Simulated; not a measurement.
# Simulated STM of Nb2NOF MXene, 2 layers, AB, part 2 of 3

Aim: Tersoff-Hamann images and vacuum spectra of Nb2NOF MXene, 2 layers, AB.

Plane-wave DFT, LDA, built-in PAW (the session's first sound run).

So far. Step 2 (Relaxation): The lattice constant a goes from 3.079 to 3.109 Å.

### Step 3. Images and spectra

This step: plane-wave DFT, LDA, built-in PAW; Tersoff-Hamann images.

In the Tersoff-Hamann model the current follows the density of the states between the Fermi level and the bias, at the tip's place. That density is a faint tail, so the mesh is dense, empty bands are added and converged tightly, and narrow windows give the spectrum.

The cell differs from the one that the last finished run ended in (c 55.154 → 29.172 Å).

The input, input.yaml:

```yaml
crystal:
  lattice:
    - [3.1090901428, 0.0, 0.0]
    - [-1.5545450714, 2.6925510463, 0.0]
    - [0.0, 0.0, 29.172068674]
  atoms:
    - { symbol: F, position: [0.3333333333, 0.6666666667, 0.2913746054] }
    - { symbol: Nb, position: [0.6666666667, 0.3333333333, 0.3380924666] }
    - { symbol: "N", position: [0.0, 0.0, 0.3741330142] }
    - { symbol: Nb, position: [0.3333333333, 0.6666666667, 0.4150447997] }
    - { symbol: O, position: [0.6666666667, 0.3333333333, 0.4505183152] }
    - { symbol: F, position: [0.6666666667, 0.3333333333, 0.5501897902] }
    - { symbol: Nb, position: [0.0, 0.0, 0.5962732581] }
    - { symbol: "N", position: [0.3333333333, 0.6666666667, 0.63254522] }
    - { symbol: Nb, position: [0.6666666667, 0.3333333333, 0.6735098902] }
    - { symbol: O, position: [0.0, 0.0, 0.7086253946] }
kpoints:
  mp_grid: { grid: [24, 24, 1] }
hamiltonian:
  xc: lda
scf:
  occupations: { method: fermi_dirac, width: 0.05 }
  convergence: { dr2_threshold: 1.0e-09 }
  n_extra_bands: 18
efield:
  axis: 3
  dipole_correction: true
  ramp_position: 0.97
  ramp_width: 0.06
output:
  band_densities:
    - { e_range: [-0.8, 0] }
    - { e_range: [-2.0, 0] }
    - { e_range: [-3.0, 0] }
    - { e_range: [0, 0.8] }
    - { e_range: [0, 2.0] }
    - { e_range: [0, 3.0] }
    - { e_range: [-3.0, -2.8] }
    - { e_range: [-2.8, -2.6] }
    - { e_range: [-2.6, -2.4] }
    - { e_range: [-2.4, -2.2] }
    - { e_range: [-2.2, -2.0] }
    - { e_range: [-2.0, -1.8] }
    - { e_range: [-1.8, -1.6] }
    - { e_range: [-1.6, -1.4] }
    - { e_range: [-1.4, -1.2] }
    - { e_range: [-1.2, -1.0] }
    - { e_range: [-1.0, -0.8] }
    - { e_range: [-0.8, -0.6] }
    - { e_range: [-0.6, -0.4] }
    - { e_range: [-0.4, -0.2] }
    - { e_range: [-0.2, 0.0] }
    - { e_range: [0.0, 0.2] }
    - { e_range: [0.2, 0.4] }
    - { e_range: [0.4, 0.6] }
    - { e_range: [0.6, 0.8] }
    - { e_range: [0.8, 1.0] }
    - { e_range: [1.0, 1.2] }
    - { e_range: [1.2, 1.4] }
    - { e_range: [1.4, 1.6] }
    - { e_range: [1.6, 1.8] }
    - { e_range: [1.8, 2.0] }
    - { e_range: [2.0, 2.2] }
    - { e_range: [2.2, 2.4] }
    - { e_range: [2.4, 2.6] }
    - { e_range: [2.6, 2.8] }
    - { e_range: [2.8, 3.0] }
  band_residual_tolerance: 0.0001
  dos: { projected: true, e_range: [-5, 4] }
  write_potential: true
  write_density: true
  volumetric_format: npy
basis:
  ecutwfc: "600 eV"
```

Run with:

```sh
> dft run input.yaml --threads 2 --pin off --max-ram 3072MiB --backend cpu --events-out ev --progress --plain --runs-dir out
```

Numbers of over 12 decimals in the logs are rounded to 6 here.

Log:

```text
[...]
Crystal: 10 atoms, lattice volume = 244.211 Å³
Basis set: ecut = 600 eV, 8217 PW (Γ)
Bands: 62, of which v1, the nominal top of the filled ones, is band 44 counted from 1 (43 counted from 0)
Symmetry: 6 space group operations
[...]
k-points: 61 of 576 (time reversal used)
[...]
SCF iter   1: F=—  HF=-21225.161855 eV  |F-HF|=—  |Δ(HF+E_count)|=         —  Δρ=1.44e-2  dr2=8.67e0  ethr=1.77e-3  p=-0.091 e·Å  D=-6.75e-2 V/Å  ΔV_dip=1.97 eV  dr2_dipole=4.50e0  V_vac-E_F(+/−)=5.95/3.98 eV  ⟨swp⟩=9.0  Hψ=19412  notcnv=0  defer=287
efield: sawtooth ramp at fractional position 0.9700 (set: `efield.ramp_position`, or a place that a band, a saddle search or an elastic batch's reference lends), width 0.0600; the density the first Hamiltonian is built on has a dipole p = -0.091 e·Å; the dipole correction subtracts the counter field D = -6.75e-2 V/Å, which shifts the + side's vacuum level by +1.97 eV against the − side's; the planar-averaged density in the ramp window peaks in size at 4.4e-5 e/Å³
[...]
SCF iter   2: F=—  HF=-21225.076924 eV  |F-HF|=—  |Δ(HF+E_count)|=   8.49e-2  Δρ=1.16e-2  dr2=9.71e-1  ethr=1.77e-3  p=-0.036 e·Å  D=-2.66e-2 V/Å  ΔV_dip=0.78 eV  dr2_dipole=4.34e-2  V_vac-E_F(+/−)=5.54/4.76 eV  ⟨swp⟩=2.1  Hψ=5518  notcnv=0  defer=416
[...]
SCF iter  11: F=-21224.980665 eV  HF=-21224.980665 eV  |F-HF|=2.95e-10  |Δ(HF+E_count)|=  1.46e-10  Δρ=4.30e-7  dr2=4.66e-10  ethr=1.14e-12  p=-0.053 e·Å  D=-3.95e-2 V/Å  ΔV_dip=1.15 eV  dr2_dipole=1.07e-10  V_vac-E_F(+/−)=5.62/4.47 eV  ⟨swp⟩=20.6  Hψ=21225  notcnv=0
SCF 1 converged in 11 iterations: F = -21224.980665 eV  dr2 = 4.66e-10
[...]
NSCF: frozen V_eff on 18 k-points
efield: sawtooth ramp at fractional position 0.9700 (kept from the solve that this one continues, or follows in the run), width 0.0600; the density the first Hamiltonian is built on has a dipole p = -0.053 e·Å; the dipole correction subtracts the counter field D = -3.95e-2 V/Å, which shifts the + side's vacuum level by +1.15 eV against the − side's; the planar-averaged density in the ramp window peaks in size at 9.3e-7 e/Å³
[...]
SCF converged after 11 iterations
Free energy (F): -21224.980665 eV
[...]
Internal energy: -21224.959045 eV  (E = F + TS)
E sigma→0 (E₀):  -21224.969855 eV
Entropy (-TS):   -0.021620 eV (-2.162 meV/atom)
Fermi energy:    4.466687 eV
Dipole field:    D = -0.039521 V/Å  (p = -0.053337 e·Å, saw-weighted, corrected)
Work function:   Φ+ = 5.6200 eV   Φ− = 4.4671 eV
Levels:          The Fermi level and band energies are counted from a zero that moves with the ramp; work functions are not
[...]
--- Band table (eV; the first three rows and the last of 61) ---
  k-point 0: bands = [... 40 lower, 2.8279, 2.8279, 2.8555, 2.8555, 4.0371, 4.0553, 5.6142, 5.6142, ... 14 higher]
  k-point 1: bands = [... 40 lower, 2.7979, 2.8280, 2.8665, 2.8951, 4.0331, 4.0492, 5.4950, 5.5118, ... 14 higher]
  k-point 2: bands = [... 40 lower, 2.7140, 2.7505, 2.9793, 3.0104, 4.0063, 4.0239, 5.4295, 5.4487, ... 14 higher]
  k-point 60: bands = [... 40 lower, 3.4932, 3.5533, 3.7268, 3.7644, 4.1658, 4.2101, 6.0074, 6.0384, ... 14 higher]
--- Band densities, each state counted as filled ---
  window                                       electrons  max residual (eV)  cut levels
  e_range: [-0.8, 0]                            2.222222             5.2e-6           0
  e_range: [-2, 0]                              5.729167             5.2e-6           0
  e_range: [-3, 0]                              8.020833             5.2e-6           0
  e_range: [0, 0.8]                             2.000000             4.4e-5           0
  e_range: [0, 2]                              11.465278             4.4e-5           0
  e_range: [0, 3]                              19.854167             4.4e-5           0
  e_range: [-3, -2.8]                           0.000000                  -           0
  e_range: [-2.8, -2.6]                         0.000000                  -           0
  e_range: [-2.6, -2.4]                         0.729167             3.6e-6           0
  e_range: [-2.4, -2.2]                         0.833333             3.6e-6           0
  e_range: [-2.2, -2]                           0.729167             3.5e-6           0
  e_range: [-2, -1.8]                           0.854167             3.6e-6           0
  e_range: [-1.8, -1.6]                         0.493056             2.7e-6           0
  e_range: [-1.6, -1.4]                         0.604167             2.8e-6           0
  e_range: [-1.4, -1.2]                         0.729167             3.4e-6           0
  e_range: [-1.2, -1]                           0.354167             3.8e-6           0
  e_range: [-1, -0.8]                           0.472222             3.3e-6           0
  e_range: [-0.8, -0.6]                         0.347222             3.5e-6           0
  e_range: [-0.6, -0.4]                         0.840278             3.7e-6           0
  e_range: [-0.4, -0.2]                         0.513889             3.6e-6           0
  e_range: [-0.2, 0]                            0.520833             5.2e-6           0
  e_range: [0, 0.2]                             0.395833             2.1e-5           0
  e_range: [0.2, 0.4]                           0.541667             2.8e-5           0
  e_range: [0.4, 0.6]                           0.416667             4.4e-5           0
  e_range: [0.6, 0.8]                           0.645833             4.4e-5           0
  e_range: [0.8, 1]                             0.739583             3.5e-5           0
  e_range: [1, 1.2]                             1.857639             3.3e-5           0
  e_range: [1.2, 1.4]                           1.944444             3.5e-5           0
  e_range: [1.4, 1.6]                           2.055556             3.1e-5           0
  e_range: [1.6, 1.8]                           1.000000             3.1e-5           0
  e_range: [1.8, 2]                             1.868056             3.1e-5           0
  e_range: [2, 2.2]                             3.201389             2.4e-5           0
  e_range: [2.2, 2.4]                           1.795139             1.9e-5           0
  e_range: [2.4, 2.6]                           1.621528             2.1e-5           0
  e_range: [2.6, 2.8]                           0.812500             1.1e-5           0
  e_range: [2.8, 3]                             0.958333             3.4e-5           0
```

The job ended after 95 s (2 threads of Intel Xeon Platinum 8488C (Sapphire Rapids), shared host; peak memory 1.8 GiB; 3.1 min of CPU time).

The column dr2 measures how far the density is from self-consistency, as an energy; F and HF (Harris–Foulkes) agree once it is small.

Numbers from this step:

| Property | Result |
| --- | --- |
| energy at zero smearing | -21224.9699 eV |
| work function, upper face | 5.620 eV |
| work function, lower face | 4.467 eV |
| dipole along the normal | -0.05334 e·Å |
| decay constant at -0.8 V | 1.333 Å⁻¹ |
| decay constant at -2 V | 1.431 Å⁻¹ |
| decay constant at -3 V | 1.505 Å⁻¹ |
| decay constant at +0.8 V | 1.536 Å⁻¹ |
| decay constant at +2 V | 1.108 Å⁻¹ |
| decay constant at +3 V | 1.004 Å⁻¹ |
| step between the vacuum levels | 1.153 eV |

Tip height over the top atom over a1 and a2. Constant current at the density 4.935e-06 e/Å^3, sample bias +0.8 V.

Values in Å, 12 rows by 16 columns, each cell a mean:
```
2.59 2.58 2.55 2.51 2.46 2.42 2.39 2.37 2.37 2.40 2.44 2.48 2.52 2.56 2.58 2.60
2.57 2.54 2.48 2.42 2.34 2.27 2.22 2.22 2.25 2.32 2.40 2.47 2.52 2.56 2.58 2.58
2.53 2.48 2.39 2.29 2.17 2.05 2.00 2.07 2.17 2.30 2.40 2.48 2.53 2.56 2.57 2.56
2.49 2.41 2.30 2.16 1.98 1.84 1.88 2.05 2.21 2.35 2.44 2.51 2.55 2.57 2.57 2.54
2.45 2.37 2.24 2.09 1.94 1.91 2.02 2.19 2.32 2.43 2.50 2.55 2.58 2.58 2.56 2.53
2.44 2.36 2.24 2.15 2.10 2.14 2.24 2.35 2.44 2.52 2.56 2.59 2.60 2.59 2.56 2.52
2.45 2.38 2.31 2.28 2.28 2.33 2.40 2.47 2.53 2.58 2.61 2.62 2.62 2.60 2.56 2.52
2.47 2.44 2.41 2.40 2.42 2.46 2.50 2.55 2.59 2.62 2.63 2.63 2.62 2.60 2.56 2.52
2.51 2.50 2.49 2.50 2.51 2.54 2.56 2.59 2.61 2.62 2.63 2.63 2.61 2.59 2.56 2.54
2.55 2.55 2.55 2.56 2.56 2.57 2.58 2.59 2.60 2.61 2.60 2.60 2.59 2.58 2.57 2.56
2.59 2.59 2.58 2.58 2.57 2.56 2.56 2.56 2.56 2.56 2.56 2.56 2.56 2.57 2.57 2.58
2.60 2.59 2.58 2.56 2.54 2.51 2.50 2.49 2.48 2.49 2.50 2.52 2.54 2.56 2.58 2.59
```
Columns: a1 from 0 to 0.96; rows upwards: a2 from 0 to 0.96.

Tip height over the top atom over a1 and a2. Constant current at the density 7.016e-05 e/Å^3, sample bias +2 V.

Ten even steps from '_' (2.31 Å) to '@' (2.58 Å):
```
@@@@@@%%%%##****++++++++==++++++++****##%%%%@@@@@@
@@@@%%%%##****++================++****##%%%%@@@@@@
@@%%%%##****++==--------------==++****##%%%%@@@@@@
%%%%##**++++==--::::::::::::--==++++**##%%%%@@@@@@
%%##****++==--::..........::--==++****##%%%%%%%%%%
##****++==--::..________..::--==++****##%%%%%%%%%%
##**++==--::..__________..::--==++**####%%%%%%%%##
**++==--::..____________..::--==++**####%%%%%%####
**++==--::..__________..::--==++**####%%%%%%%%####
**++==--::..________..::--==++****##%%%%%%%%%%##**
**++==--::..______..::--==++****##%%%%%%%%%%%%##**
++====--::........::--====++**##%%%%%%%%%%%%%%##**
++++==--::::::::::--==++++**##%%%%@@@@@@@@%%%%##**
**++==------------==++****##%%%%@@@@@@@@@@%%%%##**
**++==============++****##%%%%@@@@@@@@@@@@%%%%##**
**++++++++++++++++****##%%%%@@@@@@@@@@@@@@%%%%##**
********++********####%%%%@@@@@@@@@@@@@@@@%%%%####
##************######%%%%%%@@@@@@@@@@@@@@%%%%%%####
##################%%%%%%%%@@@@@@@@@@@@%%%%%%%%####
%%%%%%%%%%%%%%%%%%%%%%%%%%@@@@@@@@@@%%%%%%%%%%%%%%
%%%%%%%%%%%%%%%%%%%%%%%%%%%%%%%%%%%%%%%%%%%%%%%%%%
@@@@@@@@@@%%%%%%%%%%%%%%%%%%%%%%%%%%%%%%%%%%%%%%@@
@@@@@@@@@@%%%%%%########################%%%%%%@@@@
@@@@@@@@@@%%%%######**************######%%%%@@@@@@
@@@@@@@@%%%%####********++++********####%%%%@@@@@@
```
Columns: a1 from 0 to 0.96; rows upwards: a2 from 0 to 0.96.

Tip height over the top atom over a1 and a2. Constant current at the density 6.882e-05 e/Å^3, sample bias -3 V.

Ten even steps from '0' (2.28 Å) to '9' (2.69 Å):
```
9999876543322233456789999
9998776543222234567789999
9988765432222234567889999
8877654432222344567788999
8776544322122344567788888
7665443221122344566777777
6554432211122344556677776
5443322111122334455666665
4332221111122233445555554
3322211111122233344444443
2222222222222222333333332
2222222222222222222222222
2222333332222211111111112
2333444433322111000001112
3344444443322110000001122
4455555544332100000001233
5566666554432100000012344
6677776655432100000123455
7778777665432100001234566
8888887765432100012345677
8999887765432111123456778
9999987765432111234567789
9999987765432112345677899
9999987654322222345678999
9999887654322223456788999
```
Columns: a1 from 0 to 0.96; rows upwards: a2 from 0 to 0.96.

Tip height over the top atom over a1 and a2. Constant current at the density 6.741e-07 e/Å^3, sample bias -3 V.

Ten even steps from '0' (3.93 Å) to '9' (4.07 Å):
```
9998876543322233456788999
9988766543333334566788999
9887665433333334566788999
8876654433333344566788888
7766544333333344566778888
6665443332233344566677777
6554433322233344556666666
5443333222233334455555555
4333332222233333444444444
3333332222333333333333333
2233333333333222222222222
2233333333332222221112222
2233333333322211111111112
2333444433322111000001112
3344444443322110000001122
4455555544322100000001223
5566666554322100000012234
6666666654321100000112345
6777776654321100001123456
7888877654321100011234567
8888887654322111122345678
9999887654322111223456788
9999887654322112234567889
9999887654322222345678899
9999876654322223456678999
```
Columns: a1 from 0 to 0.96; rows upwards: a2 from 0 to 0.96.

Density over a1 and a2. Constant height 4 Å over the top atom, sample bias -3 V.

Values in units of 1e-7 e/Å³, 12 rows by 16 columns, each cell a mean:
```
8.4 8.2 7.8 7.5 7.0 6.7 6.4 6.3 6.3 6.5 6.8 7.2 7.6 8.0 8.3 8.4
8.0 7.7 7.4 7.1 6.7 6.5 6.3 6.3 6.4 6.6 6.9 7.3 7.6 7.9 8.1 8.1
7.4 7.2 6.9 6.7 6.5 6.3 6.3 6.3 6.4 6.7 6.9 7.2 7.4 7.6 7.6 7.6
6.8 6.7 6.5 6.4 6.3 6.2 6.2 6.3 6.4 6.6 6.7 6.9 7.0 7.1 7.0 7.0
6.4 6.4 6.3 6.3 6.3 6.2 6.3 6.3 6.3 6.4 6.4 6.5 6.5 6.5 6.5 6.5
6.2 6.3 6.3 6.4 6.4 6.4 6.3 6.2 6.2 6.1 6.1 6.0 6.0 6.0 6.1 6.1
6.3 6.4 6.6 6.6 6.6 6.5 6.4 6.2 6.0 5.9 5.8 5.7 5.7 5.8 6.0 6.1
6.7 6.9 7.0 7.0 6.9 6.7 6.5 6.2 5.9 5.7 5.6 5.6 5.7 5.9 6.1 6.4
7.2 7.4 7.5 7.4 7.2 6.9 6.5 6.2 5.9 5.7 5.6 5.7 5.9 6.2 6.6 6.9
7.8 7.9 7.9 7.7 7.4 7.0 6.6 6.2 5.9 5.8 5.8 6.0 6.3 6.7 7.1 7.5
8.2 8.3 8.1 7.8 7.4 6.9 6.5 6.2 6.0 6.0 6.1 6.4 6.8 7.3 7.7 8.0
8.5 8.4 8.1 7.7 7.3 6.8 6.5 6.2 6.1 6.2 6.5 6.8 7.3 7.7 8.1 8.4
```
Columns: a1 from 0 to 0.96; rows upwards: a2 from 0 to 0.96.

The local density of states 4 A over the top atom by energy, zero at the Fermi level; values in e/(Å³ eV):

```csv
energy (eV),mean over the cell,over O (atom 10),over Nb (atom 9),over N (atom 8)
-2.90,0,0,0,0
-2.70,0,0,0,0
-2.30,5.0e-7,7.2e-7,3.1e-7,4.9e-7
-2.10,4.2e-7,5.3e-7,3.4e-7,4.0e-7
-1.70,2.2e-7,2.7e-7,1.9e-7,2.0e-7
-1.50,4.1e-8,6.1e-8,3.1e-8,3.2e-8
-1.10,7.7e-8,9.3e-8,7.5e-8,6.3e-8
-0.90,7.8e-8,1.1e-7,7.1e-8,5.7e-8
-0.50,7.8e-7,8.7e-7,7.4e-7,7.5e-7
-0.30,1.2e-7,1.4e-7,1.2e-7,9.2e-8
-0.10,6.7e-8,9.5e-8,6.7e-8,4.1e-8
0.30,3.7e-8,5.3e-8,4.4e-8,1.3e-8
0.50,6.7e-8,7.9e-8,9.6e-8,2.7e-8
0.90,1.6e-7,1.0e-7,2.5e-7,1.3e-7
1.10,4.2e-7,2.4e-7,5.9e-7,4.4e-7
1.50,5.5e-7,3.8e-7,8.4e-7,4.5e-7
1.70,1.6e-6,1.8e-6,1.5e-6,1.6e-6
2.10,4.4e-6,4.8e-6,4.2e-6,4.3e-6
2.30,8.9e-6,8.8e-6,8.7e-6,9.0e-6
2.70,1.4e-5,1.4e-5,1.4e-5,1.4e-5
2.90,1.4e-5,1.4e-5,1.4e-5,1.4e-5
```

States from 0 to 3 eV. The planar mean of the window's density by height over the top atom:

```csv
height over the top atom (Å),planar mean of the window's density (e/Å³)
1.50,0.00252
1.75,0.00139
2.00,7.9e-4
2.25,4.6e-4
2.50,2.7e-4
2.75,1.6e-4
3.00,9.6e-5
3.25,5.8e-5
3.50,3.5e-5
3.75,2.1e-5
4.00,1.3e-5
4.25,7.6e-6
4.50,4.7e-6
4.75,2.8e-6
5.00,1.7e-6
5.25,1.1e-6
5.50,6.6e-7
5.75,4.1e-7
6.00,2.5e-7
6.25,1.6e-7
6.50,1.0e-7
6.75,6.7e-8
```

Projected DOS per atom over height of the atomic layer and energy from the Fermi level. Layers: F Nb N Nb O F Nb N Nb O from below.

Ten even steps from '0' (0.00 states/eV) to '9' (3.42 states/eV), each cell a mean:
```
0100001000
0301003010
0401003010
0404004040
0718107181
0304003040
0616005160
0303003020
0101001010
0100001000
0201002010
0100001000
0101001010
0101001010
0201002010
0201102011
0000000000
0000000000
0000000000
0000000000
0010400106
0011800119
```
Columns: height of the atomic layer (Å) from 8.5 to 20.7 (not evenly spaced); rows upwards: energy from the Fermi level (eV) from -4.97 to 3.92.

Band density in the ca plane at fractional y = 0.333, with atoms of Nb and O and F within 0.2 Å of it.

Values in Å⁻³, 5 rows by 16 columns, each cell a mean:
```
0.00 0.00 0.03 0.08 0.03 0.01 0.01 0.00 0.00 0.01 0.01 0.02 0.03 0.04 0.01 0.00
0.00 0.00 0.09 0.11 0.07 0.01 0.05 0.02 0.00 0.08 0.01 0.02 0.06 0.07 0.02 0.00
0.00 0.00 0.04 0.08 0.04 0.01 0.01 0.00 0.00 0.02 0.01 0.02 0.03 0.04 0.01 0.00
0.00 0.00 0.01 0.03 0.01 0.03 0.01 0.00 0.00 0.00 0.04 0.03 0.01 0.01 0.00 0.00
0.00 0.00 0.01 0.02 0.01 0.03 0.01 0.00 0.00 0.00 0.04 0.03 0.01 0.01 0.00 0.00
```
Columns run along c (16.0 Å, from fractional 0.23 to 0.77 of the cell), rows up along a (3.1 Å). Atoms in or near the plane, at fractional coordinates: Nb at (0.34, 0.67), O at (0.45, 0.67), F at (0.55, 0.67), Nb at (0.67, 0.67).

Band density in the ca plane at fractional y = 0.333, with atoms of Nb and O and F within 0.2 Å of it.

Values in Å⁻³, 5 rows by 16 columns, each cell a mean:
```
0.19 0.07 0.03 0.05 0.01 0.01 0.03 0.04 0.06 0.11 0.09 0.01 0.00 0.00 0.00 0.00
0.24 0.09 0.03 0.20 0.02 0.03 0.19 0.02 0.07 0.16 0.14 0.02 0.00 0.00 0.00 0.00
0.19 0.07 0.03 0.05 0.01 0.01 0.04 0.04 0.06 0.11 0.09 0.01 0.00 0.00 0.00 0.00
0.06 0.03 0.07 0.02 0.00 0.00 0.02 0.12 0.06 0.04 0.02 0.01 0.00 0.00 0.00 0.00
0.06 0.03 0.07 0.02 0.00 0.00 0.02 0.12 0.06 0.04 0.02 0.01 0.00 0.00 0.00 0.00
```
Columns run along c (16.0 Å, from fractional 0.34 to 0.89 of the cell), rows up along a (3.1 Å). Atoms in or near the plane, at fractional coordinates: O at (0.45, 0.67), F at (0.55, 0.67), Nb at (0.67, 0.67).

Band density in the ca plane at fractional y = 0.333, with atoms of Nb and O and F within 0.2 Å of it.

Ten steps, logarithmic in the rise over the least value, from '0' (0.00 Å⁻³) to '9' (0.72 Å⁻³), each cell a mean:
```
77655443444310012222455555665432100000000000
87765425778531125652355567776642100000000000
88875326999631137873245567777652100000000000
87765424777531125651355566776642100000000000
77655543333210001223555555665432100000000000
55444455421100000135665554443222100000000000
44432366531000000246765554432112110000000000
65544555421100000135665554443222100000000000
```
Columns run along c (16.0 Å, from fractional 0.34 to 0.89 of the cell), rows up along a (3.1 Å). Atoms in or near the plane, at fractional coordinates: O at (0.45, 0.67), F at (0.55, 0.67), Nb at (0.67, 0.67).

By hand: a state at energy E under a flat barrier decays with κ = 0.512 √(barrier in eV) Å⁻¹. For the window at +0.8 V the mean barrier is 5.62 − (+0.40) = 5.22 eV, so κ = 1.17 Å⁻¹ for states at the zone centre; the fit gives 1.54 Å⁻¹. It is larger, as for states with momentum along the surface, which decay faster.

Over the biases and setpoints the corrugation runs from 0.0084 to 0.84 Å.

(Continued in part 3 of 3.)

[Logs are printed without paths, hosts, clocks, repeated set-up lines and the standing remarks that a program may print on its own settings, such as how far it seeks lower states.]

[Hosts, paths, dates, database ids (printed as entryN), source tags and the programs' standing remarks are cut or masked in the printed files.]
